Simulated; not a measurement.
**From PBE to G0W0: InSe (P6_3/mmc)**

Wanted: the gap of InSe (P6_3/mmc) with a many-body correction, and the time that it takes.

Calculated with an electronic-structure code; PBE, then G0W0 on it, plane waves, PAW.

The database entry behind the starting cell differs from later determinations by our own check (c about 1.7 % long), so it need not match the best structure at ambient conditions.

### 1. Starting point

It takes space group P6_3/mmc (No. 194, hexagonal). Conventional cell: a = 4.050 Å, b = 4.050 Å, c = 16.930 Å, α = 90.00°, β = 90.00°, γ = 120.00°. Nearest to In lie 3 Se at 2.52 Å. Se has 3 In at 2.52 Å nearest. Farther neighbours and most contacts between anions are not listed.

The start is a cell from the Crystallography Open Database. The default PAW set here is soft_2. Its files were made with PBE.

### 2. Relaxing the structure

The structure is relaxed first.

This step: DFT, PBE, plane waves, PAW.

input.yaml

```yaml
crystal:
  lattice:
    - [4.05, 0.0, 0.0]
    - [-2.025, 3.5074028853, 0.0]
    - [0.0, 0.0, 16.93]
  atoms:
    - { symbol: In, position: [0.3333333333, 0.6666666667, 0.157] }
    - { symbol: In, position: [0.6666666667, 0.3333333333, 0.657] }
    - { symbol: In, position: [0.3333333333, 0.6666666667, 0.343] }
    - { symbol: In, position: [0.6666666667, 0.3333333333, 0.843] }
    - { symbol: Se, position: [0.3333333333, 0.6666666667, 0.602] }
    - { symbol: Se, position: [0.6666666667, 0.3333333333, 0.102] }
    - { symbol: Se, position: [0.3333333333, 0.6666666667, 0.898] }
    - { symbol: Se, position: [0.6666666667, 0.3333333333, 0.398] }
kpoints:
  mp_grid: { grid: [6, 6, 2] }
hamiltonian:
  xc: pbe
scf:
  occupations: { method: fermi_dirac, width: 0.02 }
relax:
  f_tol: 0.02
  max_steps: 60
```

Launch:

```console
$ dft run input.yaml --threads 2 --pin off --max-ram 92160MiB --backend cuda --events-out ev --progress --plain --runs-dir out --devices 1 --max-vram 13GiB  # rebuilt from the run's record
```

Numbers of over 12 decimals in the logs are rounded to 6 here.

Log:

```text
GPUs: using 1 of 1 available (devices: 1).
Engine: dft, x86_64-unknown-linux-gnu
Pseudopotentials: kind: paw
Pseudopotential: In, paw, valence charge 13, recommended cutoff 420 eV (normal), In.paw
Pseudopotential: Se, paw, valence charge 16, recommended cutoff 420 eV (normal), Se.paw
Functional definition: PBE
  parameter kappa = 0.804
  parameter beta = 0.066725
  exchange = pbe_x(kappa = kappa, mu = beta*pi^2/3)
  correlation = pbe_c(beta = beta)
device memory: the entry about to start is reckoned to put 3.1 GiB on a device that reports 75.6 GiB free (of which the cap on the GPU budget leaves the run 13.0 GiB)
GPU FFT provider: cuFFT
GPU libraries: cuBLAS 13.8.2, cuFFT 12.4.0, cuSOLVER 12.3.4
Crystal: 8 atoms, lattice volume = 240.490 Å³
Basis set: ecut = 420 eV, 4701 PW (Γ), exchange–correlation on 60×60×240 points (8 copies of the dense FFT grid, shifted against one another)
Bands: 70, of which v1, the nominal top of the filled ones, is band 58 counted from 1 (57 counted from 0)
Symmetry: 24 space group operations
Space group: P63/mmc (ITA 194), of the structure as read, at distance tolerance 6.2e-5 Å
k-points: 14 of 72
Non-local potential: In, projectors of the file, l = 0: 2, l = 1: 2, l = 2: 2, l = 3: 2
Non-local potential: Se, projectors of the file, l = 0: 2, l = 1: 2, l = 2: 3, l = 3: 1
PAW form: soft (Blöchl's): semilocal exchange-correlation on the pseudo side does not see the compensation charge
PAW one-centre angular grid: In, 590 points (default); XC on 64 Gauss nodes
PAW one-centre angular grid: Se, 590 points (default); XC on 64 Gauss nodes
Initial density: superposition of atomic densities (neutral atoms: chi_scale 0, normalization atom), corrected by the library's trained network
Initial wavefunctions: pseudopotential atomic-orbital guess
GPU buffer pool allocated for 108000 grid points (all kernels)
GPU transforms: local potential and band sums: pruned to the plane-wave sphere, on 27×27×120
Functional: x = pbe(κ = 0.804, μ = 0.219515), c = pbe(β = 0.066725)
SCF iter   1: F=—  HF=-44269.986468 eV  |F-HF|=—  |Δ(HF+E_count)|=         —  Δρ=1.90e-3  dr2=4.50e-2  ethr=1.77e-3  ⟨swp⟩=6.3  Hψ=3957  notcnv=0
preconditioner: auto → LDOS  [insulator: Δε(μ)=0.359 eV  Ē_g=14.248 eV  σ=0.020 eV  W_gap=0.78  n_scr=66 (ndim 8)  ℏωp=20.9 eV  f_vac=0.138  D(μ)=1.18/eV (n_scr^D=4)  ε∞_Penn≈3.1  β→1.0]
SCF iter   2: F=—  HF=-44269.993945 eV  |F-HF|=—  |Δ(HF+E_count)|=   7.48e-3  Δρ=2.32e-3  dr2=6.68e-2  ethr=3.88e-5  ⟨swp⟩=3.0  Hψ=1801  notcnv=0  defer=100
SCF iter   3: F=—  HF=-44269.979821 eV  |F-HF|=—  |Δ(HF+E_count)|=   1.41e-2  Δρ=3.92e-4  dr2=1.16e-3  ethr=3.88e-5  ⟨swp⟩=3.0  Hψ=1433  notcnv=0  defer=100
SCF iter   4: F=—  HF=-44269.979729 eV  |F-HF|=—  |Δ(HF+E_count)|=   9.12e-5  Δρ=5.68e-5  dr2=1.03e-5  ethr=1.00e-6  ⟨swp⟩=2.1  Hψ=1489  notcnv=0  defer=100
iter 5 did not close the SCF: its close was put off for the readings that it lacked (scf_convergence_deferred on its scf_iter line)
SCF iter   5: F=-44269.979732 eV  HF=-44269.979734 eV  |F-HF|=2.08e-6  |Δ(HF+E_count)|=   4.58e-6  Δρ=2.22e-5  dr2=1.58e-6  ethr=8.90e-9  ⟨swp⟩=2.0  Hψ=1721  notcnv=0  defer=100
SCF iter   6: F=-44269.979733 eV  HF=-44269.979733 eV  |F-HF|=7.19e-8  |Δ(HF+E_count)|=   7.73e-7  Δρ=4.45e-6  dr2=5.53e-8  ethr=1.36e-9  ⟨swp⟩=2.0  Hψ=2894  notcnv=0
SCF 1 converged in 6 iterations: F = -44269.979733 eV  dr2 = 5.53e-8
  greatest PAW one-centre occupation: 1.000 electrons in one spin orbital (limit 2), on the Se atom at site 6 (counted from 0), in its partial waves of l = 2
relax step   1: F+E_penalty+E_count = -44269.97973328 eV  Δ(F+E_penalty+E_count) = +0.000e0 eV  max|allowed force component| = 2.866e0 eV/Å  Δτ_max = 0.0000 Å  (6 SCF iters, dr2 threshold 1.00e-5 eV, accepted)
[...]
relax step   2: F+E_penalty+E_count = -44271.76486304 eV  Δ(F+E_penalty+E_count) = -1.785e0 eV  max|allowed force component| = 3.490e-1 eV/Å  Δτ_max = 0.1948 Å  (6 SCF iters, dr2 threshold 1.00e-4 eV, accepted)
[...]
relax step   3: F+E_penalty+E_count = -44271.80203025 eV  Δ(F+E_penalty+E_count) = -3.717e-2 eV  max|allowed force component| = 1.582e-1 eV/Å  Δτ_max = 0.1001 Å  (6 SCF iters, dr2 threshold 7.61e-6 eV, accepted)
[...]
relax step   4: F+E_penalty+E_count = -44271.81058969 eV  Δ(F+E_penalty+E_count) = -8.559e-3 eV  max|allowed force component| = 6.555e-3 eV/Å  Δτ_max = 0.0312 Å  (6 SCF iters, dr2 threshold 1.56e-6 eV, accepted)
[...]
relax step   5: F+E_penalty+E_count = -44271.81058977 eV  Δ(F+E_penalty+E_count) = -8.044e-8 eV  max|allowed force component| = 6.643e-3 eV/Å  Δτ_max = 0.0000 Å  (3 SCF iters, accepted)
SCF converged after 3 iterations
Free energy (F): -44271.810590 eV
Harris-Foulkes:  -44271.810590 eV  (|F-HF|=1.45e-8)
Internal energy: -44271.810588 eV  (E = F + TS)
E sigma→0 (E₀):  -44271.810589 eV
Entropy (-TS):   -0.000002 eV (-0.000 meV/atom)
Fermi energy:    7.093983 eV
--- Per-component energies (eV) ---
  E_band       = -1860.460961
  E_kinetic    = 1443.958709
  E_local      = -15989.040848  (includes V_loc(G=0)·N_el)
  E_nonlocal   = -914.109472
  E_hartree    = 7362.696672
  E_xc         = -1276.816887
  E_vxc        = -788.127861  (∫ρ·V_xc dr)
  E_paw        = -24265.449463  (= ΣΔE_a)
  E_vpaw       = -338.536778  (= ΣTr[D̂ρ^β])
  E_aug_tail   = -0.002306  (compensation charges beyond the density's cutoff)
  E_ewald      = -10633.046994
  E_smearing   = -0.000002  (= −TS)
  E_closure    = -0.000000  (closes the sum)
  Σ components = -44271.810590   (vs F -44271.810590, Δ=0.00e0)
--- Forces (eV/Å), atoms counted from 1 ---
  atom   1  In    -0.00000000    -0.00000000     0.00207431
  atom   2  In    -0.00000000     0.00000000     0.00207431
  atom   3  In    -0.00000000    -0.00000000    -0.00207431
  atom   4  In    -0.00000000     0.00000000    -0.00207431
  atom   5  Se     0.00000000    -0.00000000    -0.00664317
  atom   6  Se    -0.00000000     0.00000000    -0.00664317
  atom   7  Se     0.00000000    -0.00000000     0.00664317
  atom   8  Se    -0.00000000     0.00000000     0.00664317
  max |Σ_I F_I| component: 2.31e-17 eV/Å
--- Relaxed structure (5 steps of the walk, 5 accepted, 0 SCFs on fresh bases) ---
  F+E_penalty+E_count = -44271.81058977 eV   max|allowed force component| = 6.643e-3 eV/Å
  atoms:
    - { symbol: In, position: [0.333333, 0.666667, 0.167295] }
    - { symbol: In, position: [0.666667, 0.333333, 0.667295] }
    - { symbol: In, position: [0.333333, 0.666667, 0.332705] }
    - { symbol: In, position: [0.666667, 0.333333, 0.832705] }
    - { symbol: Se, position: [0.333333, 0.666667, 0.591815] }
    - { symbol: Se, position: [0.666667, 0.333333, 0.091815] }
    - { symbol: Se, position: [0.333333, 0.666667, 0.908185] }
    - { symbol: Se, position: [0.666667, 0.333333, 0.408185] }
```

Elapsed: 5.6 s, on 1 × NVIDIA H100 80GB HBM3 (shared by 6 runs) with 2 threads of AMD EPYC 7R13 (Zen 3), shared host; peak memory 1 GiB.

Step by step:

```csv
step,energy less that of the first step (eV),largest force component (eV/Å)
1,0.0000,2.8657
2,-1.7851,0.3490
3,-1.8223,0.1582
4,-1.8309,0.0066
5,-1.8309,0.0066
```

The run keeps the 24 symmetry operations that it works with, so distortions that break them were not tested.

The atoms that moved most (Å):

```csv
atom,dx,dy,dz,length
In2,0.000,0.000,0.174,0.174
In3,0.000,0.000,-0.174,0.174
In4,0.000,0.000,-0.174,0.174
In1,0.000,0.000,0.174,0.174
Se6,0.000,0.000,-0.172,0.172
Se7,0.000,0.000,0.172,0.172
Se8,0.000,0.000,0.172,0.172
Se5,0.000,0.000,-0.172,0.172
```

Final coordinates:

```cif
data_structure
_symmetry_space_group_name_H-M 'P 1'
_symmetry_Int_Tables_number 1
_cell_length_a 4.0500
_cell_length_b 4.0500
_cell_length_c 16.9300
_cell_angle_alpha 90.000
_cell_angle_beta 90.000
_cell_angle_gamma 120.000
_cell_volume 240.49
loop_
_atom_site_label
_atom_site_type_symbol
_atom_site_fract_x
_atom_site_fract_y
_atom_site_fract_z
_atom_site_occupancy
In1 In 0.33333 0.66667 0.16730 1
In2 In 0.66667 0.33333 0.66730 1
In3 In 0.33333 0.66667 0.33270 1
In4 In 0.66667 0.33333 0.83270 1
Se5 Se 0.33333 0.66667 0.59181 1
Se6 Se 0.66667 0.33333 0.09181 1
Se7 Se 0.33333 0.66667 0.90819 1
Se8 Se 0.66667 0.33333 0.40819 1
```

### 3. Bands along the symmetry lines

Levels along a band path and on the mesh show where this functional puts the band edges.

input.yaml

```yaml
crystal:
  lattice:
    - [4.05, 0.0, 0.0]
    - [-2.025, 3.5074028853, 0.0]
    - [0.0, 0.0, 16.93]
  atoms:
    - { symbol: In, position: [0.3333333333, 0.6666666667, 0.167295402] }
    - { symbol: In, position: [0.6666666667, 0.3333333333, 0.667295402] }
    - { symbol: In, position: [0.3333333333, 0.6666666667, 0.332704598] }
    - { symbol: In, position: [0.6666666667, 0.3333333333, 0.832704598] }
    - { symbol: Se, position: [0.3333333333, 0.6666666667, 0.5918148106] }
    - { symbol: Se, position: [0.6666666667, 0.3333333333, 0.0918148106] }
    - { symbol: Se, position: [0.3333333333, 0.6666666667, 0.9081851894] }
    - { symbol: Se, position: [0.6666666667, 0.3333333333, 0.4081851894] }
kpoints:
  mp_grid: { grid: [6, 6, 2] }
  band_path:
    path:
      - [[0.0, 0.0, 0.0], [0.5, 0.0, 0.0], [0.33333333, 0.33333333, 0.0], [0.0, 0.0, 0.0], [0.0, 0.0, 0.5], [0.5, 0.0, 0.5], [0.33333333, 0.33333333, 0.5], [0.0, 0.0, 0.5]]
      - [[0.5, 0.0, 0.5], [0.5, 0.0, 0.0]]
      - [[0.33333333, 0.33333333, 0.5], [0.33333333, 0.33333333, 0.0]]
    npoints: 10
hamiltonian:
  xc: pbe
scf:
  occupations: { method: fermi_dirac, width: 0.02 }
  n_extra_bands: 6
output:
  eigenvalues: true
  forces: true
  stress: true
  write_density: true
  write_potential: true
  elf: true
  volumetric_format: npy
```

Log:

```text
[...]
GPUs: using 1 of 1 available (devices: 1).
[...]
GPU FFT provider: cuFFT
GPU libraries: cuBLAS 13.8.2, cuFFT 12.4.0, cuSOLVER 12.3.4
Crystal: 8 atoms, lattice volume = 240.490 Å³
Basis set: ecut = 420 eV, 4701 PW (Γ), exchange–correlation on 60×60×240 points (8 copies of the dense FFT grid, shifted against one another)
Bands: 64, of which v1, the nominal top of the filled ones, is band 58 counted from 1 (57 counted from 0)
Symmetry: 24 space group operations
[...]
k-points: 14 of 72
[...]
GPU buffer pool allocated for 108000 grid points (all kernels)
[...]
SCF iter   1: F=—  HF=-44271.812867 eV  |F-HF|=—  |Δ(HF+E_count)|=         —  Δρ=1.44e-3  dr2=1.20e-2  ethr=1.77e-3  ⟨swp⟩=6.3  Hψ=3608  notcnv=0
[...]
SCF iter   7: F=-44271.810590 eV  HF=-44271.810590 eV  |F-HF|=1.50e-8  |Δ(HF+E_count)|=   1.80e-7  Δρ=1.80e-6  dr2=8.22e-9  ethr=8.62e-11  ⟨swp⟩=14.1  Hψ=8398  notcnv=0
SCF 1 converged in 7 iterations: F = -44271.810590 eV  dr2 = 8.22e-9
  Residual-converged pass: ⟨swp⟩=1.1  Hψ=953  notcnv=0  max |occ|·‖R‖ = 6.9e-9 eV (tolerance 1.0e-8 eV)  dr2=8.22e-9  dr2_onsite=5.36e-10  max |Δocc| = 1.6e-13
[...]
NSCF: frozen V_eff on 93 k-points
SCF converged after 7 iterations
Free energy (F): -44271.810590 eV
[...]
Internal energy: -44271.810588 eV  (E = F + TS)
E sigma→0 (E₀):  -44271.810589 eV
Entropy (-TS):   -0.000002 eV (-0.000 meV/atom)
Fermi energy:    7.093983 eV
[...]
--- Forces (eV/Å), atoms counted from 1 ---
  atom   1  In    -0.00000000    -0.00000000     0.00208817
  atom   2  In     0.00000000     0.00000000     0.00208817
  atom   3  In    -0.00000000    -0.00000000    -0.00208817
  atom   4  In    -0.00000000     0.00000000    -0.00208817
  atom   5  Se     0.00000000    -0.00000000    -0.00662441
  atom   6  Se    -0.00000000     0.00000000    -0.00662441
  atom   7  Se     0.00000000    -0.00000000     0.00662441
  atom   8  Se    -0.00000000     0.00000000     0.00662441
  max |Σ_I F_I| component: 9.25e-18 eV/Å
--- Stress (GPa, compression-positive) ---
        1.278719       0.000000       0.000000
        0.000000       1.278719       0.000000
        0.000000       0.000000       1.418617
  P = ⅓ Tr σ = 1.3254 GPa (13.254 kbar)
--- Band table (eV; the first three rows and the last of 14) ---
  k-point 0: bands = [... 54 lower, 5.7330, 5.8091, 5.8091, 6.9176, 7.2703, 8.5496, 8.9992, 9.0026, ... 2 higher]
  k-point 1: bands = [... 54 lower, 5.7784, 5.7784, 6.0444, 6.0444, 8.0818, 8.0818, 9.0090, 9.0090, ... 2 higher]
  k-point 2: bands = [... 54 lower, 5.4524, 5.5657, 5.9090, 6.6824, 8.4834, 8.9833, 9.5174, 9.7971, ... 2 higher]
  k-point 13: bands = [... 54 lower, 4.6045, 4.6045, 5.3862, 5.3862, 8.7363, 8.7363, 9.1999, 9.1999, ... 2 higher]
```

It took 5.3 s on 1 × NVIDIA H100 80GB HBM3 (shared by 6 runs) with 2 threads; peak memory 1.1 GiB.

The column dr2 measures how far the density is from self-consistency, as an energy; F and HF (Harris–Foulkes) agree once it is small.

Numbers from this step:

```
pressure             : 1.325 GPa
filled bands         : 58
gap                  : 0.3527 eV
valence top at       : Γ
conduction bottom at : Γ
least direct gap     : 0.3527 eV
```

Over mesh and path the gap is 0.353 eV, direct, at k = Γ.

Electronic bands along the path, in eV, zero at the top of the highest nominally filled band:

```csv
point,band 55,band 56,band 57,band 58,band 59,band 60,band 61,band 62
Γ,-1.18,-1.11,-1.11,0.00,0.35,1.63,2.08,2.08
halfway,-1.72,-1.58,-0.94,-0.62,1.94,1.98,1.99,2.48
M,-2.04,-1.99,-1.98,-1.34,1.16,1.26,1.91,1.92
halfway,-2.35,-1.97,-1.90,-1.36,1.78,1.88,1.96,2.42
K,-2.06,-2.06,-1.67,-1.67,1.59,2.12,2.40,2.40
halfway,-2.02,-1.75,-0.89,-0.79,2.12,2.35,2.45,2.74
Γ,-1.18,-1.11,-1.11,0.00,0.35,1.63,2.08,2.08
halfway,-1.17,-1.12,-1.12,-0.38,0.72,1.50,2.08,2.09
A,-1.14,-1.14,-0.87,-0.87,1.16,1.16,2.09,2.09
halfway,-1.63,-1.63,-0.71,-0.71,1.89,1.89,2.27,2.27
L,-2.05,-2.05,-1.66,-1.66,1.49,1.49,1.60,1.60
halfway,-2.09,-2.09,-1.59,-1.59,1.88,1.88,2.12,2.12
H,-2.31,-2.31,-1.53,-1.53,1.82,1.82,2.28,2.28
halfway,-2.08,-2.08,-0.80,-0.80,2.21,2.21,2.63,2.63
A,-1.14,-1.14,-0.87,-0.87,1.16,1.16,2.09,2.09
jump to L,-2.05,-2.05,-1.66,-1.66,1.49,1.49,1.60,1.60
halfway,-2.10,-2.00,-1.90,-1.44,1.25,1.37,1.77,1.83
M,-2.04,-1.99,-1.98,-1.34,1.16,1.26,1.91,1.92
jump to H,-2.31,-2.31,-1.53,-1.53,1.82,1.82,2.28,2.28
halfway,-2.18,-2.18,-1.59,-1.59,1.65,2.02,2.34,2.34
K,-2.06,-2.06,-1.67,-1.67,1.59,2.12,2.40,2.40
```

Valence density in the ac plane at fractional y = 0.333, with atoms of In and Se within 0.2 Å of it. It is the smooth field of the valence electrons, not physical close to the nuclei.

Ten steps, logarithmic in the rise over the least value, from '0' (0 e/Å³) to '9' (28 e/Å³), each cell a mean:
```
00000000000000
01110000000000
11111111232211
00000124677531
00000024666421
00000001222110
00000011233210
00000124677531
10001123566421
11111101111100
00000000000000
00000000000000
00000001121100
00000123787521
10000124798521
11110111222111
00000000000000
00000000000000
00000000000000
00110000000000
10001112343211
10000124899621
00000013565421
00000000111000
```
Columns run along a (4.0 Å), rows up along c (16.9 Å). Atoms in or near the plane, at fractional coordinates: In at (0.67, 0.67), In at (0.67, 0.83), Se at (0.67, 0.09), Se at (0.67, 0.41).

ELF in the ac plane at fractional y = 0.333, with atoms of In and Se within 0.2 Å of it. It is the smooth field of the valence electrons, not physical close to the nuclei.

Ten even steps from '_' (0.02) to '@' (0.83), each cell a mean:
```
::--====::..________________
**##%%%%##++::..______..::==
**########++::::::::::::::==
--==++====::::::______..::::
::......::::--::..__..::--::
::______::==++++========++==
::..____::--====--------====
::::::::::::::::______..--::
==++****++--::::..__..::::::
####%%%%##++--::::::::::::==
**######**==::__________..--
..::::::..____..::::::..____
..______..--**%%@@@@@@@@##==
++::__..==##@@@@##**##%%@@%%
++::..::==##@@%%++--++##@@%%
--::::::::==**##%%##%%####++
::::::::::::::::------::::::
--==++==--::..____________..
--======--::..__________....
::::::::::::--==========--::
--::..::--++##%%%%##%%%%%%**
**::....++%%@@%%==::--##@@%%
==..____--##@@@@@@%%%%@@@@%%
__________..==**%%%%%%##++::
```
Columns run along a (4.0 Å), rows up along c (16.9 Å). Atoms in or near the plane, at fractional coordinates: In at (0.67, 0.67), In at (0.67, 0.83), Se at (0.67, 0.09), Se at (0.67, 0.41).

(Part 1 of 2 ends here.)

[Paths, hosts, dates, memory and timing lines, banners, echoed tables and standing remarks are left out of the program output.]

[Logs are printed without paths, hosts, clocks, repeated set-up lines and the standing remarks that a program may print on its own settings, such as how far it seeks lower states.]

[Runs of the session that timed out or met a known fault of the program may be left out.]

[Cells called generated may have been cut or substituted from an entry of the Crystallography Open Database or the Materials Project.]

[Hosts, paths, dates, database ids (printed as entryN), source tags and the programs' standing remarks are cut or masked in the printed files.]

[Where an RPA ε∞ is given, it is that of the G0W0 mesh and is not shown converged in it. Names of k-points follow the symmetry that the program found, which can be lower than the space group named. Band edges on a path are those of the sampled points; other points can move an edge, and change direct to indirect where valleys lie close.]

[Hybrid gaps are those of their k-mesh and are not shown converged in it.]
